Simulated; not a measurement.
# 1T-TaSe2 monolayer in a perpendicular field, part 2 of 2

Aim: how the 1T-TaSe2 monolayer screens a field along its normal, and what the field does to its bands. A positive field points along +c.

Plane-wave DFT, PBE-D3(BJ), built-in PAW.

So far. Step 2 (Relaxing the slab): The lattice constant a goes from 3.470 to 3.455 Å.

### 3. Atoms held, field 0, start network

A sawtooth potential applies the field, turning back in the middle of the vacuum. With the dipole correction the typed value is the field outside the slab. The induced dipole is small, so the SCF threshold is tight.

The cell differs from the one that the last finished run ended in (c 38.568 → 21.330 Å).

The input, input.yaml:

```yaml
crystal:
  lattice:
    - [3.4551884656, 0.0, 0.0]
    - [-1.7275942328, 2.9922809861, 0.0]
    - [0.0, 0.0, 21.3298455952]
  atoms:
    - { symbol: Se, position: [0.6666666667, 0.3333333333, 0.4219439827] }
    - { symbol: Ta, position: [0.0, 0.0, 0.5] }
    - { symbol: Se, position: [0.3333333333, 0.6666666667, 0.5780560173] }
kpoints:
  mp_grid: { grid: [18, 18, 1] }
  band_path:
    path: [[0, 0, 0], [0.5, 0, 0], [0.33333333, 0.33333333, 0], [0, 0, 0]]
    npoints: 16
hamiltonian:
  xc: pbe
  dispersion: d3bj
scf:
  occupations: { method: fermi_dirac, width: 0.02585 }
  convergence: { dr2_threshold: 1.0e-10 }
efield:
  axis: 3
  dipole_correction: true
  ramp_position: 0.97
  ramp_width: 0.06
  amplitude: 0
output:
  dos: { projected: true, e_range: [-6, 5] }
  write_potential: true
  write_density: true
  volumetric_format: npy
  elf: true
```

Run with:

```bash
dft run input.yaml --threads 2 --pin off --max-ram 3072MiB --backend cpu --events-out ev --progress --plain --runs-dir out
```

Numbers of over 12 decimals in the logs are rounded to 6 here.

Output:

```text
[...]
Crystal: 3 atoms, lattice volume = 220.527 Å³
Basis set: ecut = 420 eV, 4277 PW (Γ)
Bands: 27, of which v1, the nominal top of the filled ones, is band 23 counted from 1 (22 counted from 0)
Symmetry: 6 space group operations
k-points: 37 of 324 (time reversal used)
[...]
SCF iter   1: F=—  HF=-20873.721332 eV  |F-HF|=—  |Δ(HF+E_count)|=         —  Δρ=1.13e-3  dr2=3.62e-3  ethr=1.77e-3  p=-0.000 e·Å  D=-1.91e-14 V/Å  ΔV_dip=0.00 eV  dr2_dipole=5.76e-8  V_vac-E_F(+/−)=4.85/4.85 eV  ⟨swp⟩=8.8  Hψ=4679  notcnv=0
efield: sawtooth ramp at fractional position 0.9700 (set: `efield.ramp_position`, or a place that a band, a saddle search or an elastic batch's reference lends), width 0.0600; the density the first Hamiltonian is built on has a dipole p = -0.000 e·Å; the dipole correction subtracts the counter field D = -1.91e-14 V/Å, which shifts the + side's vacuum level by +0.00 eV against the − side's; the planar-averaged density in the ramp window peaks in size at 1.9e-5 e/Å³
[...]
SCF iter   2: F=—  HF=-20873.721383 eV  |F-HF|=—  |Δ(HF+E_count)|=   5.05e-5  Δρ=4.61e-4  dr2=9.80e-4  ethr=8.03e-6  p=0.000 e·Å  D=4.28e-5 V/Å  ΔV_dip=-0.00 eV  dr2_dipole=1.06e-7  V_vac-E_F(+/−)=4.66/4.67 eV  ⟨swp⟩=3.1  Hψ=2231  notcnv=0  defer=3
[...]
SCF iter   8: F=-20873.721441 eV  HF=-20873.721441 eV  |F-HF|=9.09e-11  |Δ(HF+E_count)|=  9.28e-10  Δρ=1.69e-7  dr2=7.30e-11  ethr=1.00e-12  p=-0.000 e·Å  D=-1.17e-8 V/Å  ΔV_dip=0.00 eV  dr2_dipole=2.53e-17  V_vac-E_F(+/−)=4.64/4.64 eV  ⟨swp⟩=4.3  Hψ=3099  notcnv=0
SCF 1 converged in 8 iterations: F = -20873.721441 eV  dr2 = 7.30e-11
[...]
NSCF: frozen V_eff on 49 k-points
efield: sawtooth ramp at fractional position 0.9700 (kept from the solve that this one continues, or follows in the run), width 0.0600; the density the first Hamiltonian is built on has a dipole p = -0.000 e·Å; the dipole correction subtracts the counter field D = -1.17e-8 V/Å, which shifts the + side's vacuum level by +0.00 eV against the − side's; the planar-averaged density in the ramp window peaks in size at 1.5e-5 e/Å³
WARN: The output density's exchange-correlation potential varies sharply where the density is thin. Do not read a vacuum level from v_tot or v_xc, or from such a field of the output density. On a cell that repeats whose density bears no net charge and no dipole along the vacuum's axis use v_es (v_loc + v_h of the components); under efield.dipole_correction with no amplitude use v_es + v_field, which holds any externa [...]
SCF converged after 8 iterations
Free energy (F): -20873.721441 eV
[...]
Internal energy: -20873.717966 eV  (E = F + TS)
E sigma→0 (E₀):  -20873.719704 eV
Entropy (-TS):   -0.003475 eV (-1.158 meV/atom)
Fermi energy:    0.271354 eV
Dipole field:    D = -0.000000 V/Å  (p = -0.000000 e·Å, saw-weighted, corrected)
Work function:   Φ+ = 4.6374 eV   Φ− = 4.6374 eV
Levels:          The Fermi level and band energies are counted from a zero that moves with the ramp; work functions are not
[...]
--- Band table (eV; the first three rows and the last of 37) ---
  k-point 0: bands = [... 19 lower, -2.2474, 0.2718, 0.2718, 0.3495, 0.5129, 0.5129, 4.0960, 4.2655]
  k-point 1: bands = [... 19 lower, -2.0324, -0.3453, -0.0858, 0.3784, 0.8422, 0.8677, 3.9949, 4.2288]
  k-point 2: bands = [... 19 lower, -1.7806, -1.2006, -0.5047, 0.3021, 1.1253, 1.2764, 3.5598, 4.1947]
  k-point 36: bands = [... 19 lower, -3.0919, -3.0889, -3.0889, 1.7438, 1.7438, 1.7591, 4.3290, 4.3290]
```

Run time: 13 s. Hardware: 2 threads of Arm Neoverse V2, shared host; peak memory 0.55 GiB.

The column dr2 measures how far the density is from self-consistency, as an energy; F and HF (Harris–Foulkes) agree once it is small.

Numbers from this step:

- energy at zero smearing: -20873.7197 eV
- work function, upper face: 4.637 eV
- dipole along the normal: -6.39e-9 e·Å

Running mean over a fixed 2.5 Å (it still follows the layers) of the planar mean; the ramp of the sawtooth is left out. Electron's electrostatic potential energy less the Fermi level against z:

```
z (Å)  electron's electrostatic potential energy less the Fermi level (eV)
  3.0                                                                 4.64
  3.5                                                                 4.64
  4.0                                                                 4.64
  4.5                                                                 4.64
  5.0                                                                 4.64
  5.5                                                                 4.63
  6.0                                                                 4.60
  6.5                                                                 4.49
  7.0                                                                 3.92
  7.5                                                                 2.46
  8.0                                                                0.686
  8.5                                                                -1.29
  9.0                                                                -3.70
  9.5                                                                -6.93
 10.0                                                                -8.83
 10.5                                                                -9.28
 11.0                                                                -9.20
 11.5                                                                -8.41
 12.0                                                                -5.85
 12.5                                                                -2.77
 13.0                                                               -0.592
 13.5                                                                 1.31
 14.0                                                                 3.02
 14.5                                                                 4.22
 15.0                                                                 4.55
 15.5                                                                 4.62
 16.0                                                                 4.63
 16.5                                                                 4.64
 17.0                                                                 4.64
 17.5                                                                 4.64
 18.0                                                                 4.64
```

The density of states has structure finer than the step of the table below, so its rows give means over 0.2 eV, whole bins alone (the curve runs from -6 to 1.99 eV). Peaks (eV: height): -4.79: 18.9, -4.15: 5.10, -3.99: 6.19, -3.55: 6.22, -2.94: 5.71, -2.64: 10.0, 0.09: 4.81.

Table of density of states by energy, zero at the Fermi level; means over each step:

| energy (eV) | density of states (states/eV a cell) |
| --- | --- |
| -5.8 | 1.44 |
| -5.6 | 1.77 |
| -5.4 | 1.64 |
| -5.2 | 1.72 |
| -5.0 | 0.913 |
| -4.8 | 7.02 |
| -4.6 | 1.84 |
| -4.4 | 0.977 |
| -4.2 | 2.15 |
| -4.0 | 4.12 |
| -3.8 | 2.19 |
| -3.6 | 3.18 |
| -3.4 | 3.81 |
| -3.2 | 3.11 |
| -3.0 | 3.73 |
| -2.8 | 2.52 |
| -2.6 | 4.18 |
| -2.4 | 2.20 |
| -2.2 | 2.16 |
| -2.0 | 2.32 |
| -1.8 | 1.58 |
| -1.6 | 1.61 |
| -1.4 | 0.955 |
| -1.2 | 0.532 |
| -1.0 | 0.740 |
| -0.8 | 0.955 |
| -0.6 | 1.05 |
| -0.4 | 1.13 |
| -0.2 | 1.30 |
| 0.0 | 2.29 |
| 0.2 | 1.30 |
| 0.4 | 0.872 |
| 0.6 | 1.11 |
| 0.8 | 1.09 |
| 1.0 | 2.76 |
| 1.2 | 1.99 |
| 1.4 | 1.84 |
| 1.6 | 1.82 |
| 1.8 | 1.77 |

Projected DOS per atom over height of the atomic layer and energy from the Fermi level. Layers: Se Ta Se from below.

Ten even steps from '_' (0.14 states/eV) to '@' (1.56 states/eV), each cell a mean:
```
__%%__
__##__
::%%::
__--__
__--__
__%%__
__==__
__--__
__..__
::__::
--..--
++..++
%%::%%
******
**##**
++==++
######
......
@@++@@
::::::
------
::::::
```
Columns: height of the atomic layer (Å) from 9 to 12.3; rows upwards: energy from the Fermi level (eV) from -5.96 to 1.96.

Electronic bands along the path, in eV, zero at the Fermi level:

```
  point  band 19  band 20  band 21  band 22  band 23  band 24  band 25  band 26
      Γ    -3.02    -2.52     0.00     0.00     0.08     0.24     0.24     3.82
halfway    -3.75    -2.89    -2.00    -1.43    -0.54     1.44     1.69     3.17
      M    -4.05    -3.24    -2.64    -1.42    -1.14     2.33     2.84     4.07
halfway    -3.87    -3.52    -3.22    -2.72     0.13     2.10     2.40     3.52
      K    -4.88    -3.36    -3.36    -3.36     1.47     1.47     1.49     4.06
halfway    -4.09    -2.83    -2.82    -1.83     0.27     0.82     2.15     3.13
      Γ    -3.02    -2.52     0.00     0.00     0.08     0.24     0.24     3.82
```

Electrostatic potential energy in the ca plane at fractional y = 0.000, with atoms of Ta within 0.2 Å of it. With pseudopotentials it is smooth inside the atoms' cores, unlike the true potential.

Ten even steps from '0' (-35 eV) to '9' (5 eV), each cell a mean:
```
99999999999999999999972000058999999999999999
99999999999999999999985100378999999999999999
99999999999999999998887655788889999999999999
99999999999999999987788888887789999999999999
99999999999999999987678888887678999999999999
99999999999999999988788777888789999999999999
99999999999999999999886423578899999999999999
99999999999999999999973000168999999999999999
99999999999999999999871000048999999999999999
```
Columns run along c (16.0 Å, from fractional 0.09 to 0.84 of the cell; values clipped at the 3rd and 97th percentile), rows up along a (3.5 Å). Atoms in or near the plane, at fractional coordinates: Ta at (0.50, 0.00).

Valence density in the ca plane at fractional y = 0.000, with atoms of Ta within 0.2 Å of it. It is the smooth field of the valence electrons, not physical close to the nuclei.

Ten steps, logarithmic in the rise over the least value, from '0' (0.0 e/Å³) to '9' (4.3 e/Å³), each cell a mean:
```
00000000000000000112347999853221000000000000
00000000000000000123345788644322100000000000
00000000000000001234444455444432100000000000
00000000000000001245554433445543210000000000
00000000000000001345554333445543210000000000
00000000000000001234544444445443200000000000
00000000000000001123445676544432100000000000
00000000000000000122346999853321000000000000
00000000000000000112347999953221000000000000
```
Columns run along c (16.0 Å, from fractional 0.09 to 0.84 of the cell), rows up along a (3.5 Å). Atoms in or near the plane, at fractional coordinates: Ta at (0.50, 0.00).

ELF in the ca plane at fractional y = 0.000, with atoms of Ta within 0.2 Å of it. It is the smooth field of the valence electrons, not physical close to the nuclei.

Ten even steps from '0' (0.00) to '9' (0.74), each cell a mean:
```
00000000000000000012226957832210000000000000
00000000000000000235543798535542100000000000
00000000000000013578874222368886420000000000
00000000000000136899997433689999742000000000
00000000000000137999998544789999852000000000
00000000000000025799986322489998631000000000
00000000000000001357763455347764210000000000
00000000000000000013324989723321000000000000
00000000000000000001216824932210000000000000
```
Columns run along c (16.0 Å, from fractional 0.09 to 0.84 of the cell), rows up along a (3.5 Å). Atoms in or near the plane, at fractional coordinates: Ta at (0.50, 0.00).

The work function of the upper face is 4.64 eV.

### 4. Atoms held, field 0.1 V/Å

input.yaml, as its differences from that of step 3:

```diff
@@ -23,7 +23,6 @@
   dipole_correction: true
-  ramp_position: 0.97
-  ramp_width: 0.06
-  amplitude: 0
+  ramp_position: 0.9484
+  ramp_width: 0.1031
+  amplitude: 0.1
 output:
-  dos: { projected: true, e_range: [-6, 5] }
   write_potential: true
@@ -31,2 +30 @@
   volumetric_format: npy
-  elf: true
```

Output:

```text
[...]
Crystal: 3 atoms, lattice volume = 220.527 Å³
Basis set: ecut = 420 eV, 4277 PW (Γ)
Bands: 27, of which v1, the nominal top of the filled ones, is band 23 counted from 1 (22 counted from 0)
Symmetry: 6 space group operations
k-points: 37 of 324 (time reversal used)
[...]
--- Band table (eV; the first three rows and the last of 37) ---
  k-point 0: bands = [... 19 lower, -2.2479, 0.2714, 0.2714, 0.3491, 0.5125, 0.5125, 4.0201, 4.2651]
  k-point 1: bands = [... 19 lower, -2.0329, -0.3457, -0.0862, 0.3779, 0.8417, 0.8673, 3.9815, 4.1539]
  k-point 2: bands = [... 19 lower, -1.7811, -1.2009, -0.5051, 0.3017, 1.1247, 1.2760, 3.5570, 4.1943]
  k-point 36: bands = [... 19 lower, -3.1007, -3.0923, -3.0779, 1.7420, 1.7448, 1.7587, 4.3247, 4.3324]
[key lines of the parts left out:]
SCF converged after 10 iterations
Free energy (F): -20873.723018 eV
Fermi energy:    0.270938 eV
Dipole field:    D = 0.025878 V/Å  (p = 0.031538 e·Å, saw-weighted, corrected)
```

The job ended after 15 s (2 threads; peak memory 0.54 GiB; 29 s of CPU time).

The dipole is 0.0315 e·Å.

### 5. Atoms held, field -0.1 V/Å

input.yaml, as its differences from that of step 4:

```diff
@@ -25,3 +25,3 @@
   ramp_width: 0.1031
-  amplitude: 0.1
+  amplitude: -0.1
 output:
```

Output:

```text
[...]
Crystal: 3 atoms, lattice volume = 220.527 Å³
Basis set: ecut = 420 eV, 4277 PW (Γ)
Bands: 27, of which v1, the nominal top of the filled ones, is band 23 counted from 1 (22 counted from 0)
Symmetry: 6 space group operations
k-points: 37 of 324 (time reversal used)
[...]
--- Band table (eV; the first three rows and the last of 37) ---
  k-point 0: bands = [... 19 lower, -2.2481, 0.2713, 0.2713, 0.3489, 0.5124, 0.5124, 4.0200, 4.2649]
  k-point 1: bands = [... 19 lower, -2.0331, -0.3459, -0.0863, 0.3778, 0.8416, 0.8671, 3.9814, 4.1537]
  k-point 2: bands = [... 19 lower, -1.7812, -1.2011, -0.5052, 0.3016, 1.1246, 1.2758, 3.5568, 4.1941]
  k-point 36: bands = [... 19 lower, -3.1008, -3.0924, -3.0780, 1.7419, 1.7446, 1.7586, 4.3245, 4.3322]
[key lines of the parts left out:]
SCF converged after 10 iterations
Free energy (F): -20873.723018 eV
Fermi energy:    0.270779 eV
Dipole field:    D = -0.025879 V/Å  (p = -0.031539 e·Å, saw-weighted, corrected)
```

It took 15 s on 2 threads; peak memory 0.54 GiB.

The dipole is -0.0315 e·Å.

### 6. Response, atoms held

This step: plane-wave DFT, PBE-D3(BJ), built-in PAW; response to a field along the normal, atoms held.

The dipoles give the slope, and the difference of two potentials shows where the field is screened.

Numbers from this step:

* equivalent conductor thickness p/(ε₀AE): 5.520 Å
* distance between the outer atoms: 3.330 Å

Table of dipole of the cell by applied field:

| applied field (V/Å) | dipole of the cell (e·Å) |
| --- | --- |
| -0.1000 | -0.0315 |
| 0.0000 | 0 |
| 0.1000 | 0.0315 |

Local field over the applied field, running mean. From the potentials at -0.1 and 0.1 V/Å; running mean over 2.5 Å. Local field over applied field against z:

| z (Å) | local field over applied field |
| --- | --- |
| 4.5 | 0.999 |
| 5.0 | 0.996 |
| 5.5 | 0.987 |
| 6.0 | 0.964 |
| 6.5 | 0.908 |
| 7.0 | 0.795 |
| 7.5 | 0.633 |
| 8.0 | 0.455 |
| 8.5 | 0.281 |
| 9.0 | 0.141 |
| 9.5 | 0.0715 |
| 10.0 | 0.0501 |
| 10.5 | 0.0375 |
| 11.0 | 0.0409 |
| 11.5 | 0.0554 |
| 12.0 | 0.0871 |
| 12.5 | 0.182 |
| 13.0 | 0.338 |
| 13.5 | 0.516 |
| 14.0 | 0.691 |
| 14.5 | 0.841 |
| 15.0 | 0.932 |
| 15.5 | 0.974 |
| 16.0 | 0.991 |
| 16.5 | 0.997 |
| 17.0 | 0.999 |

Electrons, planar mean, per unit field. The induced electron density by z:

| z (Å) | induced electron density (e/Å³ per V/Å) |
| --- | --- |
| 4.15 | 2.8e-6 |
| 4.44 | 5.5e-6 |
| 4.89 | 1.5e-5 |
| 5.18 | 2.9e-5 |
| 5.63 | 7.6e-5 |
| 5.92 | 1.4e-4 |
| 6.22 | 2.6e-4 |
| 6.67 | 6.3e-4 |
| 6.96 | 0.00109 |
| 7.26 | 0.00181 |
| 7.70 | 0.00323 |
| 8.00 | 0.00370 |
| 8.44 | 0.00211 |
| 8.74 | 9.5e-4 |
| 9.04 | 6.1e-4 |
| 9.48 | 6.4e-4 |
| 9.78 | -1.6e-4 |
| 10.07 | -9.3e-4 |
| 10.52 | -3.6e-4 |
| 10.81 | 3.6e-4 |
| 11.26 | 9.3e-4 |
| 11.55 | 1.6e-4 |
| 11.85 | -6.4e-4 |
| 12.29 | -6.1e-4 |
| 12.59 | -9.5e-4 |
| 12.89 | -0.00211 |
| 13.33 | -0.00370 |
| 13.63 | -0.00323 |
| 14.07 | -0.00181 |
| 14.37 | -0.00109 |
| 14.66 | -6.3e-4 |
| 15.11 | -2.6e-4 |
| 15.40 | -1.4e-4 |
| 15.70 | -7.6e-5 |
| 16.15 | -2.9e-5 |
| 16.44 | -1.5e-5 |
| 16.89 | -5.5e-6 |
| 17.18 | -2.8e-6 |

By hand: between -0.1 and 0.1 V/Å the dipole changes by 0.06308 e·Å, a slope of 0.3154 e·Å²/V. A perfect conductor of thickness t has p = ε₀AEt, so t = 180.95 × 0.3154 / 10.339 = 5.52 Å (e/ε₀ = 180.95 V·Å, A in Å²).

The induced dipole is that of a conductor 5.52 Å thick.

### 7. What came out

| Quantity | Value |
| --- | --- |
| gap without field | none |
| work function, upper face | 4.64 eV |
| equivalent conductor thickness, atoms held | 5.52 Å |

The induced dipole equals that of a perfect conductor 5.52 Å thick, while the outer atoms lie 3.33 Å apart. There is no gap over 0.03 eV, with or without the field. The first relaxation ran with spin and lost its moment, and the later runs have none; other magnetic states were not tried. Spin-orbit coupling is left out, which matters for the bands of elements this heavy.

[Logs are printed without paths, hosts, clocks, repeated set-up lines and the standing remarks that a program may print on its own settings, such as how far it seeks lower states.]

[Hosts, paths, dates, database ids (printed as entryN), source tags and the programs' standing remarks are cut or masked in the printed files.]

[Maps of the electrostatic potential energy from the program leave out the sawtooth potential of an applied field or a dipole correction, so their vacuum need not be flat; planar profiles and work functions include it.]

[The density of states shown here was stored with 400 of the rows of the run's finer table, so its peaks can read low, often by over a quarter, or be missed, and its means over a window can be off by a tenth or more.]
